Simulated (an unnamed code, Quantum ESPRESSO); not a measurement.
# honeycomb BP, 1 layer in a field-effect set-up, part 6 of 8

How rigid are the bands of honeycomb BP, 1 layer under field-effect doping?

Quantum ESPRESSO 7.5; plane-wave DFT, LDA, GBRV ultrasoft pseudopotentials; geometry by the unnamed code with PAW datasets.

So far. Step 14 (Band structure: charge 0.0357 e against a gate): Along this path the valence top lies at K and the conduction bottom at K.

### 16. Ground state: charge -0.0892 e against a gate

Contents of g3.in:

```
&control
  prefix = 'g3'
  outdir = './out'
  pseudo_dir = './pseudo'
  calculation = 'scf'
  tprnfor = .true.
  tefield = .true.
  dipfield = .true.
  gate = .true.
/
&system
  ibrav = 0
  nat = 2
  ntyp = 2
  ecutwfc = 40
  ecutrho = 200
  occupations = 'smearing'
  smearing = 'fd'
  degauss = 0.004
  edir = 3
  emaxpos = 0.251636
  eopreg = 0.01
  eamp = 0.0
  zgate = 0.263636
  block = .true.
  block_1 = 0.172727
  block_2 = 0.354545
  block_height = 2.0
  tot_charge = -0.0892
  nbnd = 10
/
&electrons
  conv_thr = 1e-07
  mixing_beta = 0.4
  electron_maxstep = 120
  mixing_mode = 'local-TF'
  startingpot = 'file'
/
ATOMIC_SPECIES
  P   30.9738  p_lda_v1.5.uspp.F.UPF
  B   10.8100  b_lda_v1.4.uspp.F.UPF
CELL_PARAMETERS angstrom
  3.21398462625137 0.00000000000000 0.00000000000000
  -1.60699231312569 2.78339233370633 -0.00000000000000
  0.00000000000000 0.00000000000000 22.00000000000000
ATOMIC_POSITIONS crystal
  P   0.666666666667 0.333333333333 0.499999988384
  B   0.333333333333 0.666666666667 0.500000011616
K_POINTS automatic
  12 12 1 0 0 0
```

Run with:

```
$ cp -r out/g2.save out/g3.save
$ OMP_NUM_THREADS=1 mpirun -n 2 pw.x -nk 2 -in g3.in > g3.out
```

The log of the run:

```text
[banner, memory and clock lines left out]
Program PWSCF v.7.5 starts
[...]
Message from routine setup:
[...]
number of electrons       =         8.09
     number of Kohn-Sham states=           10
     kinetic-energy cutoff     =      40.0000  Ry
     charge density cutoff     =     200.0000  Ry
[...]
number of k points=    19  Fermi-Dirac smearing, width (Ry)=  0.0040
[...]
Dense  grid:    63613 G-vectors     FFT dimensions: (  27,  27, 192)
[...]
The initial density is read from file :
[...]
negative rho (up, down):  2.240E-04 0.000E+00
[...]
Starting wfcs are    8 randomized atomic wfcs +    2 random wfcs
[...]
negative rho (up, down):  4.387E-03 0.000E+00
[...]
estimated scf accuracy    <       0.11477473 Ry
[...]
negative rho (up, down):  1.451E-02 0.000E+00
[...]
estimated scf accuracy    <       0.05296028 Ry
[...]
negative rho (up, down):  1.436E-02 0.000E+00
[...]
estimated scf accuracy    <       0.00168061 Ry
[...]
negative rho (up, down):  1.234E-02 0.000E+00
[...]
estimated scf accuracy    <       0.00083517 Ry
[...]
negative rho (up, down):  8.375E-03 0.000E+00
[...]
estimated scf accuracy    <       0.00041904 Ry
[...]
negative rho (up, down):  5.789E-03 0.000E+00
[...]
estimated scf accuracy    <       0.00033968 Ry
[...]
negative rho (up, down):  3.806E-03 0.000E+00
[...]
estimated scf accuracy    <       0.00021983 Ry
[...]
negative rho (up, down):  1.949E-03 0.000E+00
[...]
estimated scf accuracy    <       0.00004781 Ry
[...]
negative rho (up, down):  2.093E-03 0.000E+00
[...]
estimated scf accuracy    <       0.00016838 Ry
[...]
negative rho (up, down):  1.325E-03 0.000E+00
[...]
estimated scf accuracy    <       0.00000710 Ry
[...]
negative rho (up, down):  7.614E-04 0.000E+00
[...]
estimated scf accuracy    <       0.00000314 Ry
[...]
negative rho (up, down):  2.909E-04 0.000E+00
[...]
estimated scf accuracy    <       0.00000204 Ry
[...]
negative rho (up, down):  2.101E-04 0.000E+00
[...]
estimated scf accuracy    <       0.00000139 Ry
[...]
negative rho (up, down):  2.139E-04 0.000E+00
[...]
Total length         41.1582 bohr
[...]
estimated scf accuracy    <       0.00000027 Ry
[...]
negative rho (up, down):  2.154E-04 0.000E+00
[...]
Computed dipole along edir(3) :
[...]
Dipole               -0.6513 Ry au,         -1.6556 Debye
        Dipole field         -0.0062 Ry au,
        Potential amp.        0.5073 Ry
        Total length         41.1582 bohr
[...]
the Fermi energy is    -1.8365 ev
!    total energy              =     -23.87082404 Ry
     estimated scf accuracy    <       0.00000004 Ry
     smearing contrib. (-TS)   =      -0.00060040 Ry
     internal energy E=F+TS    =     -23.87022364 Ry
[...]
one-electron contribution =    -141.18136480 Ry
     hartree contribution      =      72.24804283 Ry
     xc contribution           =      -8.87119538 Ry
     ewald contribution        =      56.01497908 Ry
     electric field correction =       0.00401419 Ry
     gate field correction     =      -2.08469956 Ry
     convergence has been achieved in  15 iterations
     negative rho (up, down):  2.154E-04 0.000E+00
[...]
Total force =     0.001303     Total SCF correction =     0.000451
[...]
```

Read from the output:

| Item | Value |
| --- | --- |
| Fermi energy | -1.837 eV |

### 17. Valence density

Contents of g3.rho.in:

```
&inputpp
  prefix = 'g3'
  outdir = './out'
  filplot = 'g3.rho.dat'
  plot_num = 0
/
```

Run with:

```
$ OMP_NUM_THREADS=1 mpirun -n 2 pp.x -in g3.rho.in > g3.rho.out
```

Read from the output:

| Quantity | Value |
| --- | --- |
| electrons by integration | 8.089 e |

### 18. Electrostatic potential

Contents of g3.pot.in:

```
&inputpp
  prefix = 'g3'
  outdir = './out'
  filplot = 'g3.pot.dat'
  plot_num = 11
/
```

Run with:

```
$ OMP_NUM_THREADS=1 mpirun -n 2 pp.x -in g3.pot.in > g3.pot.out
```

Each curve counts from the Fermi level of its own run.

The runs together. The potential energy by z:

```
z (Å)  4.0×10¹³ electrons per cm² (eV)  4.0×10¹³ holes per cm² (eV)  1.00×10¹⁴ electrons per cm² (eV)
  0.0                             4.24                         5.63                              4.19
  0.5                             4.24                         5.63                              4.19
  1.0                             4.24                         5.63                              4.19
  1.5                             4.24                         5.63                              4.19
  2.0                             4.24                         5.63                              4.19
  2.5                             4.24                         5.63                              4.19
  3.0                             4.24                         5.63                              4.19
  3.5                             4.24                         5.63                              4.19
  4.0                             29.0                         30.4                              28.9
  4.5                             31.5                         32.8                              31.4
  5.0                             31.5                         32.8                              31.4
  5.5                             31.5                         32.8                              31.4
  6.0                             28.7                         35.5                              24.8
  6.5                             29.1                         35.1                              25.7
  7.0                             29.5                         34.7                              26.6
  7.5                             29.8                         34.4                              27.5
  8.0                             2.96                         6.81                              1.18
  8.5                             3.29                         6.43                              2.04
  9.0                             3.50                         5.96                              2.73
  9.5                             3.14                         5.04                              2.77
 10.0                            0.496                         2.03                             0.364
 10.5                            -10.3                        -8.90                             -10.4
 11.0                            -23.5                        -22.1                             -23.6
 11.5                            -10.3                        -8.92                             -10.3
 12.0                            0.587                         1.94                             0.554
 12.5                             3.42                         4.79                              3.37
 13.0                             4.06                         5.44                              4.01
 13.5                             4.21                         5.59                              4.15
 14.0                             4.24                         5.62                              4.18
 14.5                             4.24                         5.63                              4.19
 15.0                             4.24                         5.63                              4.19
 15.5                             4.24                         5.63                              4.19
 16.0                             4.24                         5.63                              4.19
 16.5                             4.24                         5.63                              4.19
 17.0                             4.24                         5.63                              4.19
 17.5                             4.24                         5.63                              4.19
 18.0                             4.24                         5.63                              4.19
 18.5                             4.24                         5.63                              4.19
 19.0                             4.24                         5.63                              4.19
 19.5                             4.24                         5.63                              4.19
 20.0                             4.24                         5.63                              4.19
 20.5                             4.24                         5.63                              4.19
 21.0                             4.24                         5.63                              4.19
 21.5                             4.24                         5.63                              4.19
```

(Continued in part 7 of 8.)

[Logs are printed without paths, hosts, clocks, repeated set-up lines and the standing remarks that a program may print on its own settings, such as how far it seeks lower states.]

[Hosts, paths, dates, database ids (printed as entryN), source tags and the programs' standing remarks are cut or masked in the printed files.]

[Maps of the electrostatic potential energy from the unnamed code leave out the sawtooth potential of an applied field or a dipole correction, so their vacuum need not be flat; planar profiles and work functions include it.]
